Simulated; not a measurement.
# Spin valve Ir(100) / 2 Fe(100) / 4 Ir(100) / 2 Fe(100) / Ir(100) and its spacer series, part 2 of 3

Wanted: ballistic GMR of Ir(100) / 2 Fe(100) / 4 Ir(100) / 2 Fe(100) / Ir(100) and its neighbours in thickness.

unnamed code; plane-wave DFT, PBE, PAW files, collinear spin; ballistic transport by layer matching (Landauer), zero bias; PAW set soft_1.

So far, lead conductance per cell (G₀): step 2 (parallel, 4-layer spacer) 2.03. Also absolute magnetization (μB): step 2 11.0.

In doubt: warnings of the run leave room for a lower electronic state (step 7), so energies may not be the lowest and differences between runs may mislead.

## 3. Antiparallel, 4-layer spacer, alignment antiparallel

The second film's moments are reversed.

input.yaml

```yaml
crystal:
  lattice:
    - [2.7148657757, 0.0, 0.0]
    - [0.0, 2.7148657757, 0.0]
    - [0.0, 0.0, 29.4276986058]
  atoms:
    - { symbol: Ir, position: [0.0, 0.0, 0.0326172295] }
    - { symbol: Ir, position: [0.5, 0.5, 0.0978516886] }
    - { symbol: Ir, position: [0.0, 0.0, 0.1630861477] }
    - { symbol: Ir, position: [0.5, 0.5, 0.2283206067] }
    - { symbol: Fe, position: [0.0, 0.0, 0.2880861477], spin: 3.0 }
    - { symbol: Fe, position: [0.5, 0.5, 0.3423827705], spin: 3.0 }
    - { symbol: Ir, position: [0.0, 0.0, 0.4021483114] }
    - { symbol: Ir, position: [0.5, 0.5, 0.4673827705] }
    - { symbol: Ir, position: [0.0, 0.0, 0.5326172295] }
    - { symbol: Ir, position: [0.5, 0.5, 0.5978516886] }
    - { symbol: Fe, position: [0.0, 0.0, 0.6576172295], spin: -3.0 }
    - { symbol: Fe, position: [0.5, 0.5, 0.7119138523], spin: -3.0 }
    - { symbol: Ir, position: [0.0, 0.0, 0.7716793933] }
    - { symbol: Ir, position: [0.5, 0.5, 0.8369138523] }
    - { symbol: Ir, position: [0.0, 0.0, 0.9021483114] }
    - { symbol: Ir, position: [0.5, 0.5, 0.9673827705] }
magnetization:
  spin_polarized: true
kpoints:
  mp_grid: { grid: [15, 15, 1] }
hamiltonian:
  xc: pbe
  pseudopotentials: { kind: paw, paw: { folder: soft_1 } }
scf:
  occupations: { method: fermi_dirac, width: 0.05 }
output:
  transmission:
    leads: [[0, 1]]
    kmesh: [24, 24]
    e_range: [-0.27, 0.27]
    de: 0.036
  write_potential: true
  write_density: true
  volumetric_format: npy
  elf: true
```

The run is started by

```sh
> dft run input.yaml --threads 8 --pin off --max-ram 15360MiB --backend cpu --events-out ev --progress --plain --runs-dir out
```

Numbers of over 12 decimals in the logs are rounded to 6 here.

The program printed:

```text
[...]
Crystal: 16 atoms, lattice volume = 216.897 Å³
Basis set: ecut = 420 eV, 4319 PW (Γ)
Bands: 168, of which v1, the nominal top of the filled ones, is band 134 counted from 1 (133 counted from 0)
Symmetry: 8 space group operations
[...]
k-points: 36 of 225
[...]
Starting moments: Σ|m| = 12 μB on 4 of 16 sites
Starting magnetic order: antiferromagnet; an inversion exchanges its spin sublattices: spin-degenerate at every k-point
[...]
SCF iter   1: F=—  HF=-161163.923089 eV  |F-HF|=—  |Δ(HF+E_count)|=         —  Δρ=3.62e-2 (↑3.62e-2 ↓3.62e-2)  dr2=5.54e1  dr2_m=7.20e-1  M=-0.000 μB ∫|m|=10.261 μB  β_m=0.30  ethr=3.10e-3  ⟨swp⟩=4.8  Hψ=37286  notcnv=0  defer=351
[...]
SCF iter  17: F=-161163.876741 eV  HF=-161163.876741 eV  |F-HF|=8.57e-8  |Δ(HF+E_count)|=   3.43e-9  Δρ=1.89e-6 (↑1.89e-6 ↓1.89e-6)  dr2=8.70e-8  dr2_m=1.13e-9  M=0.000 μB ∫|m|=11.203 μB  ethr=1.82e-11  ⟨swp⟩=7.7  Hψ=38570  notcnv=0
SCF 1 converged in 17 iterations: F = -161163.876741 eV  dr2 = 8.70e-8
[...]
transmission: 973 of 9646 steps passed
transmission: 1943 of 9646 steps passed
[...]
transmission: 9646 of 9646 steps passed
SCF converged after 17 iterations
Magnetization: 0.0000 μB (134.0000 up, 134.0000 down)
Absolute magnetization: 11.2121 μB (∫|ρ↑−ρ↓|, with the PAW one-centre terms)
[...]
Per-site moments (μB) at R_I (Å): [(0.019823, 1.119882), (0.012770, 1.119882), (-0.091412, 1.119882), (0.099155, 1.073966), (2.468432, 1.030284), (2.469920, 1.030284), (0.075748, 1.073966), (-0.083845, 1.119882), (0.083844, 1.119882), (-0.075748, 1.073966), (-2.469920, 1.030284), (-2.468432, 1.030284), (-0.099155, 1.073966), (0.091412, 1.119882), (-0.012770, 1.119882), (-0.019823, 1.119882)]
Free energy (F): -161163.876741 eV
[...]
Internal energy: -161163.748475 eV  (E = F + TS)
E sigma→0 (E₀):  -161163.812608 eV
Entropy (-TS):   -0.128266 eV (-8.017 meV/atom)
Fermi energy:    24.021488 eV
[...]
--- Band table (eV; the first three rows and the last of 72) ---
  k-point 0 ↑: bands = [... 130 lower, 23.4012, 23.5769, 23.5769, 23.6792, 23.6903, 23.7414, 23.8925, 24.0576, ... 30 higher]
  k-point 1 ↑: bands = [... 130 lower, 23.3057, 23.4645, 23.5682, 23.7257, 23.7307, 23.8117, 23.9083, 23.9407, ... 30 higher]
  k-point 2 ↑: bands = [... 130 lower, 23.0627, 23.4302, 23.4405, 23.4559, 23.6149, 23.6755, 23.8056, 23.8379, ... 30 higher]
  k-point 35 ↓: bands = [... 130 lower, 25.4110, 25.4143, 25.4325, 25.4340, 25.4718, 25.4843, 25.5681, 25.5737, ... 30 higher]
--- Transmission ---
  basis      : 69 plane waves across, 53 finite elements along
  points     : 91, standing for a mesh of 24 x 24
[...]
filled         : 4.5 meV over the level at which it is neutral
    channels       : 2.076389e0 up, 2.055556e0 down
[...]
slowest decay  : 0.0198 /Å at (0.4583, 0.2917)
  junction   : crystal 0 to crystal 0, 0.70 to 28.21 Å
    transmission   : 4.454349e-1 up, 4.444597e-1 down
[...]
resistance     : 1.7036e-3 Ω µm² beyond half of each lead's own
```

Run time: 3.3 min. Hardware: 8 threads of Intel Xeon at 2.70GHz, shared host; peak memory 3 GiB; 19 min of CPU time.

Numbers from this step:

```
free energy                                                                : -161163.8767 eV
energy at zero smearing                                                    : -161163.8126 eV
Fermi energy                                                               : 24.02 eV
absolute magnetization                                                     : 11.21 μB
step of the lead's potential                                               : 14 meV
estimated errors of the lead's conductance                                 : 0, 7.6, 0.1 % (band edges, k-mesh, distance from neutral)
lead conductance per cell                                                  : 2.026 G₀
conductance of the junction                                                : 4.60e14 S/m²
junction conductance per cell                                              : 0.4377 G₀
estimated errors of the junction's conductance                             : 0.9, 0.7, 12.2, 20.2, 0.2 % (energy step, band edges, k-mesh, leads' steps, distance from neutral)
area resistance that the stack adds (contact term taken off, spin by spin) : 1.704 fΩ m²
```

Per spin. Transmission, zone mean against energy, zero at the Fermi level:

| energy (eV) | T up | T down |
| --- | --- | --- |
| -0.270 | 0.387 | 0.387 |
| -0.234 | 0.411 | 0.410 |
| -0.198 | 0.442 | 0.442 |
| -0.162 | 0.407 | 0.410 |
| -0.126 | 0.412 | 0.412 |
| -0.090 | 0.421 | 0.421 |
| -0.054 | 0.434 | 0.434 |
| -0.018 | 0.425 | 0.425 |
| 0.018 | 0.445 | 0.444 |
| 0.054 | 0.444 | 0.445 |
| 0.090 | 0.446 | 0.447 |
| 0.126 | 0.442 | 0.443 |
| 0.162 | 0.436 | 0.439 |
| 0.198 | 0.443 | 0.444 |
| 0.234 | 0.469 | 0.470 |
| 0.270 | 0.456 | 0.455 |

Transmission over k1 and k2. At -0.0180 eV from the Fermi level (the log's summary may quote the solved energy on the other side of it), spin up.

Ten even steps from '_' (0.00) to '@' (1.20):
```
####++--____..____##==__..__==##____..____--++##
%%++%%____..::==__%%----..----%%__==::..____%%++
..--____..==--::++**====..====**++::--==..____--
______..____::________--..--________::____..____
____..==____######::::**__**::::######____==..__
__..::--::####%%**==++::..::++==**%%####::--::..
..__==::__##%%**====++==::==++====**%%##__::==__
______++__##**==::::++==..==++::::==**##__++____
::##%%**__::====::__--++..++--__::====::__**%%##
__==--==__::++++++--##%%==%%##--++++++::__==--==
..__--==--**::====++%%@@%%@@%%++====::**--==--__
..........__..::....==%%--%%==....::..__........
..__--==--**::====++%%@@%%@@%%++====::**--==--__
__==--==__::++++++--##%%==%%##--++++++::__==--==
::##%%**__::====::__--++..++--__::====::__**%%##
______++__##**==::::++==..==++::::==**##__++____
..__==::__##%%**====++==::==++====**%%##__::==__
__..::--::####%%**==++::..::++==**%%####::--::..
____..==____######::::**__**::::######____==..__
______..____::________--..--________::____..____
..--____..==--::++**====..====**++::--==..____--
%%++%%____..::==__%%----..----%%__==::..____%%++
####++--____..____##==__..__==##____..____--++##
####%%..______..__::__......__::__..______..%%##
```
Columns: k1 (b1) from -0.5 to 0.458; rows upwards: k2 (b2) from -0.5 to 0.458.

Transmission over k1 and k2. At -0.0180 eV from the Fermi level (the log's summary may quote the solved energy on the other side of it), spin down.

Ten even steps from '0' (0.00) to '9' (1.20):
```
775300100740104700100357
858001240833133804210085
130014325644144652341003
000100200003130000200100
001400777226062277700410
012327786452125468772321
104207864454245446870240
000507642254145224670500
278602442035153024420687
043402555378487355520434
103436244589898544263430
111110121148384112101111
103436244589898544263430
043402555378487355520434
278602442035153024420687
000507642254145224670500
104207864454245446870240
012327786452125468772321
001400777226062277700410
000100200003130000200100
130014325644144652341003
858001240833133804210085
775300100740104700100357
778100010201110201000187
```
Columns: k1 (b1) from -0.5 to 0.458; rows upwards: k2 (b2) from -0.5 to 0.458.

Spin density in the ca plane at fractional y = 0.000, with atoms of Ir and Fe within 0.2 Å of it.

Ten even steps from '0' (-4.2 e/Å³) to '9' (0.1 e/Å³), each cell a mean:
```
99999999999999999999999723899999999999999999
99999999999999999999999978999999999999999999
99999999999999999999999999999999999999999999
99999999999999999999999999999999999999999999
99999999999999999999999999999999999999999999
99999999999999999999999989999999999999999999
99999999999999999999999856899999999999999999
99999999999999999999999601799999999999999999
```
Columns run along c (16.0 Å, from fractional 0.36 to 0.90 of the cell), rows up along a (2.7 Å). Atoms in or near the plane, at fractional coordinates: Ir at (0.40, 0.00), Ir at (0.53, 0.00), Fe at (0.66, 0.00), Ir at (0.77, 0.00).

Valence density in the ca plane at fractional y = 0.000, with atoms of Ir and Fe within 0.2 Å of it. It is the smooth field of the valence electrons, not physical close to the nuclei.

Values in e/Å³, 5 rows by 16 columns, each cell a mean:
```
 1  6  2  0  2  6  1  0  5  7  0  2  6  1  0  3
 0  1  0  0  1  1  0  0  1  1  0  0  1  0  0  1
 0  1  0  0  0  0  0  0  0  0  0  0  0  0  0  0
 0  3  1  0  1  3  0  0  1  1  0  1  3  0  0  1
 1  8  2  0  2  8  1  0  8 10  0  2  8  1  0  4
```
Columns run along c (16.0 Å, from fractional 0.36 to 0.90 of the cell), rows up along a (2.7 Å). Atoms in or near the plane, at fractional coordinates: Ir at (0.40, 0.00), Ir at (0.53, 0.00), Fe at (0.66, 0.00), Ir at (0.77, 0.00).

ELF in the ca plane at fractional y = 0.000, with atoms of Ir and Fe within 0.2 Å of it. It is the smooth field of the valence electrons, not physical close to the nuclei.

Ten even steps from '0' (0.14) to '9' (0.87), each cell a mean:
```
35555210011455542100004862012235555310011455
23553111111245421111101321122223553211111245
11221122222123212222210001321222221122222123
22222222222222222223321123321222222222222222
21221222222112212222320012321222221222222112
12442121112134321222200111222222442121112134
25554210011355541111003641012224555211011355
46446310002554552000005982012235445310002553
```
Columns run along c (16.0 Å, from fractional 0.00 to 0.54 of the cell), rows up along a (2.7 Å). Atoms in or near the plane, at fractional coordinates: Ir at (0.03, 0.00), Ir at (0.16, 0.00), Fe at (0.29, 0.00), Ir at (0.40, 0.00), Ir at (0.53, 0.00).

The conductance of the junction is 4.6e14 S/m², 33 % under the 6.9e14 S/m² of the last finished run.

## 4. Magnetoresistance, 4-layer spacer

This step: plane-wave DFT, PBE, PAW files, collinear spin; ballistic transport by layer matching (Landauer), zero bias; (parallel - antiparallel) / antiparallel conductance; PAW set soft_1.

Numbers from this step:

```yaml
parallel: 6.92e14
antiparallel: 4.60e14
magnetoresistance: 50.29 %
```

Parallel films pass 0.692 and antiparallel ones 0.460×10¹⁵ S/m², a magnetoresistance of 50 %: one spin passes both films easily only when they are parallel.

## 5. Coupling energy, 4-layer spacer

This step: plane-wave DFT, PBE, PAW files, collinear spin; ballistic transport by layer matching (Landauer), zero bias; (E parallel - E antiparallel) / 2A, printed in mJ/m^2; PAW set soft_1.

Numbers from this step:

```yaml
e_parallel_less_e_antiparallel: 0.04441 eV
coupling_of_the_two_films: 48.27 mJ/m²
```

The antiparallel state lies lower, by 44 meV per cell.

## 6. Parallel, 5-layer spacer, spacer layers 5

The spacer grows to 5 layers, parallel moments first.

This step: plane-wave DFT, PBE, PAW files, collinear spin; ballistic transport by layer matching (Landauer), zero bias; PAW set soft_1.

System of this step: Ir(100) / 2 Fe(100) / 5 Ir(100) / 2 Fe(100) / Ir(100). The cell holds 18 atoms: 14 Ir and 4 Fe. Its edges and angles: a = 2.715 Å, b = 2.715 Å, c = 33.267 Å, α = 90.0°, β = 90.0°, γ = 90.0°. It derives from Ir and Fe. Regions: lead, 9 atoms (9 Ir); films, 9 atoms (4 Fe and 5 Ir). The structure is stacked along c, and the current runs across the ab planes.

input.yaml

```yaml
crystal:
  lattice:
    - [2.7148657757, 0.0, 0.0]
    - [0.0, 2.7148657757, 0.0]
    - [0.0, 0.0, 33.2670986058]
  atoms:
    - { symbol: Ir, position: [0.0, 0.0, 0.0288528318] }
    - { symbol: Ir, position: [0.5, 0.5, 0.0865584954] }
    - { symbol: Ir, position: [0.0, 0.0, 0.1442641589] }
    - { symbol: Ir, position: [0.5, 0.5, 0.2019698225] }
    - { symbol: Fe, position: [0.0, 0.0, 0.254837743], spin: 3.0 }
    - { symbol: Fe, position: [0.5, 0.5, 0.3028679205], spin: 3.0 }
    - { symbol: Ir, position: [0.0, 0.0, 0.3557358411] }
    - { symbol: Ir, position: [0.5, 0.5, 0.4134415046] }
    - { symbol: Ir, position: [0.0, 0.0, 0.4711471682] }
    - { symbol: Ir, position: [0.5, 0.5, 0.5288528318] }
    - { symbol: Ir, position: [0.0, 0.0, 0.5865584954] }
    - { symbol: Fe, position: [0.5, 0.5, 0.6394264159], spin: 3.0 }
    - { symbol: Fe, position: [0.0, 0.0, 0.6874565934], spin: 3.0 }
    - { symbol: Ir, position: [0.5, 0.5, 0.7403245139] }
    - { symbol: Ir, position: [0.0, 0.0, 0.7980301775] }
    - { symbol: Ir, position: [0.5, 0.5, 0.8557358411] }
    - { symbol: Ir, position: [0.0, 0.0, 0.9134415046] }
    - { symbol: Ir, position: [0.5, 0.5, 0.9711471682] }
magnetization:
  spin_polarized: true
kpoints:
  mp_grid: { grid: [15, 15, 1] }
hamiltonian:
  xc: pbe
  pseudopotentials: { kind: paw, paw: { folder: soft_1 } }
scf:
  occupations: { method: fermi_dirac, width: 0.05 }
output:
  transmission:
    leads: [[0, 1]]
    kmesh: [24, 24]
    e_range: [-0.27, 0.27]
    de: 0.036
  write_potential: true
  write_density: true
  volumetric_format: npy
```

The program printed:

```text
[...]
Crystal: 18 atoms, lattice volume = 245.195 Å³
Basis set: ecut = 420 eV, 4883 PW (Γ)
Bands: 189, of which v1, the nominal top of the filled ones, is band 151 counted from 1 (150 counted from 0)
Symmetry: 16 space group operations
[...]
k-points: 36 of 225
[...]
Starting moments: Σ|m| = 12 μB on 4 of 18 sites
[...]
points     : 91, standing for a mesh of 24 x 24
[...]
filled         : 10.7 meV over the level at which it is neutral
    channels       : 2.048611e0 up, 2.055556e0 down
[...]
slowest decay  : 0.0204 /Å at (0.4583, 0.2917)
  junction   : crystal 0 to crystal 0, -0.70 to 30.65 Å
    transmission   : 7.618292e-1 up, 5.733062e-1 down
[...]
resistance     : 9.7650e-4 Ω µm² beyond half of each lead's own
[key lines of the parts left out:]
SCF converged after 17 iterations
Magnetization: 9.7553 μB (155.8776 up, 146.1224 down)
Free energy (F): -185037.525411 eV
Fermi energy:    24.233184 eV
```

Wall time 3.1 min (8 threads); peak memory 3.5 GiB; 18 min of CPU time.

Numbers from this step:

```
free energy                                                                : -185037.5254 eV
energy at zero smearing                                                    : -185037.4560 eV
Fermi energy                                                               : 24.23 eV
magnetization                                                              : 9.755 μB
absolute magnetization                                                     : 11.11 μB
step of the lead's potential                                               : 7.5 meV
estimated errors of the lead's conductance                                 : 0, 7.6, 0.2 % (band edges, k-mesh, distance from neutral)
lead conductance per cell                                                  : 2.027 G₀
conductance of the junction                                                : 6.81e14 S/m²
junction conductance per cell                                              : 0.6478 G₀
estimated errors of the junction's conductance                             : 0.2, 0, 7.2, 7.2, 0.6 % (energy step, band edges, k-mesh, leads' steps, distance from neutral)
area resistance that the stack adds (contact term taken off, spin by spin) : 0.9765 fΩ m²
```

Per spin. Transmission, zone mean against energy, zero at the Fermi level:

| energy (eV) | T up | T down |
| --- | --- | --- |
| -0.270 | 0.786 | 0.351 |
| -0.234 | 0.740 | 0.371 |
| -0.198 | 0.723 | 0.382 |
| -0.162 | 0.725 | 0.381 |
| -0.126 | 0.727 | 0.430 |
| -0.090 | 0.757 | 0.489 |
| -0.054 | 0.782 | 0.479 |
| -0.018 | 0.761 | 0.500 |
| 0.018 | 0.762 | 0.573 |
| 0.054 | 0.759 | 0.551 |
| 0.090 | 0.772 | 0.575 |
| 0.126 | 0.806 | 0.605 |
| 0.162 | 0.812 | 0.588 |
| 0.198 | 0.802 | 0.585 |
| 0.234 | 0.824 | 0.604 |
| 0.270 | 0.758 | 0.637 |

The conductance of the junction is 6.8e14 S/m², 48 % over the 4.6e14 S/m² of the last finished run.

## 7. Antiparallel, 5-layer spacer, spacer layers 5, alignment antiparallel

The second film's moments are reversed.

input.yaml, as its differences from that of step 6:

```diff
@@ -17,4 +17,4 @@
     - { symbol: Ir, position: [0.0, 0.0, 0.5865584954] }
-    - { symbol: Fe, position: [0.5, 0.5, 0.6394264159], spin: 3.0 }
-    - { symbol: Fe, position: [0.0, 0.0, 0.6874565934], spin: 3.0 }
+    - { symbol: Fe, position: [0.5, 0.5, 0.6394264159], spin: -3.0 }
+    - { symbol: Fe, position: [0.0, 0.0, 0.6874565934], spin: -3.0 }
     - { symbol: Ir, position: [0.5, 0.5, 0.7403245139] }
```

The program printed:

```text
[...]
Crystal: 18 atoms, lattice volume = 245.195 Å³
Basis set: ecut = 420 eV, 4883 PW (Γ)
Bands: 189, of which v1, the nominal top of the filled ones, is band 151 counted from 1 (150 counted from 0)
Symmetry: 8 space group operations
[...]
k-points: 36 of 225
[...]
Starting moments: Σ|m| = 12 μB on 4 of 18 sites
[...]
points     : 91, standing for a mesh of 24 x 24
[...]
filled         : 5.0 meV over the level at which it is neutral
    channels       : 2.048611e0 up, 2.048611e0 down
[...]
slowest decay  : 0.0200 /Å at (0.4583, 0.2917)
  junction   : crystal 0 to crystal 0, -0.70 to 30.65 Å
    transmission   : 4.573668e-1 up, 4.572127e-1 down
[...]
resistance     : 1.6408e-3 Ω µm² beyond half of each lead's own
[key lines of the parts left out:]
SCF converged after 18 iterations
Magnetization: 0.0000 μB (151.0000 up, 151.0000 down)
Free energy (F): -185037.508688 eV
Fermi energy:    24.224084 eV
```

Elapsed: 4.1 min, on 8 threads; peak memory 3.6 GiB.

Numbers from this step:

```yaml
free_energy: -185037.5087 eV
energy_at_zero_smearing: -185037.4347 eV
fermi_energy: 24.22 eV
absolute_magnetization: 11.17 μB
step_of_the_lead_s_potential: 4.1 meV
estimated_errors_of_the_lead_s_conductance: 0, 7.7, 0.1 % (band edges, k-mesh, distance from neutral)
lead_conductance_per_cell: 2.025 G₀
conductance_of_the_junction: 4.74e14 S/m²
junction_conductance_per_cell: 0.4507 G₀
estimated_errors_of_the_junction_s_conductance: 0.3, 0.1, 10.8, 6.5, 0.1 % (energy step, band edges, k-mesh, leads' steps, distance from neutral)
area_resistance_that_the_stack_adds_contact_term_taken_off_spin_by_spin: 1.641 fΩ m²
```

Per spin. Transmission, zone mean, T up = T down against energy, zero at the Fermi level:

| energy (eV) | transmission, zone mean, T up = T down |
| --- | --- |
| -0.270 | 0.427 |
| -0.234 | 0.437 |
| -0.198 | 0.419 |
| -0.162 | 0.424 |
| -0.126 | 0.426 |
| -0.090 | 0.434 |
| -0.054 | 0.464 |
| -0.018 | 0.445 |
| 0.018 | 0.457 |
| 0.054 | 0.459 |
| 0.090 | 0.468 |
| 0.126 | 0.482 |
| 0.162 | 0.458 |
| 0.198 | 0.455 |
| 0.234 | 0.467 |
| 0.270 | 0.466 |

The conductance of the junction is 4.7e14 S/m², 30 % under the 6.8e14 S/m² of the last finished run.

## 8. Magnetoresistance, 5-layer spacer

This step: plane-wave DFT, PBE, PAW files, collinear spin; ballistic transport by layer matching (Landauer), zero bias; (parallel - antiparallel) / antiparallel conductance; PAW set soft_1.

This step gave:

| Property | Result |
| --- | --- |
| parallel | 6.81e14 |
| antiparallel | 4.74e14 |
| magnetoresistance | 43.73 % |

Parallel films pass 0.681 and antiparallel ones 0.474×10¹⁵ S/m², a magnetoresistance of 44 %: one spin passes both films easily only when they are parallel.

## 9. Coupling energy, 5-layer spacer

This step: plane-wave DFT, PBE, PAW files, collinear spin; ballistic transport by layer matching (Landauer), zero bias; (E parallel - E antiparallel) / 2A, printed in mJ/m^2; PAW set soft_1.

This step gave:

```yaml
e_parallel_less_e_antiparallel: -0.02128 eV
coupling_of_the_two_films: -23.13 mJ/m²
```

The parallel state lies lower, by 21 meV per cell.

(Continued in part 3 of 3.)

[Logs are printed without paths, hosts, clocks, repeated set-up lines and the standing remarks that a program may print on its own settings, such as how far it seeks lower states.]

[Hosts, paths, dates, database ids (printed as entryN), source tags and the programs' standing remarks are cut or masked in the printed files.]
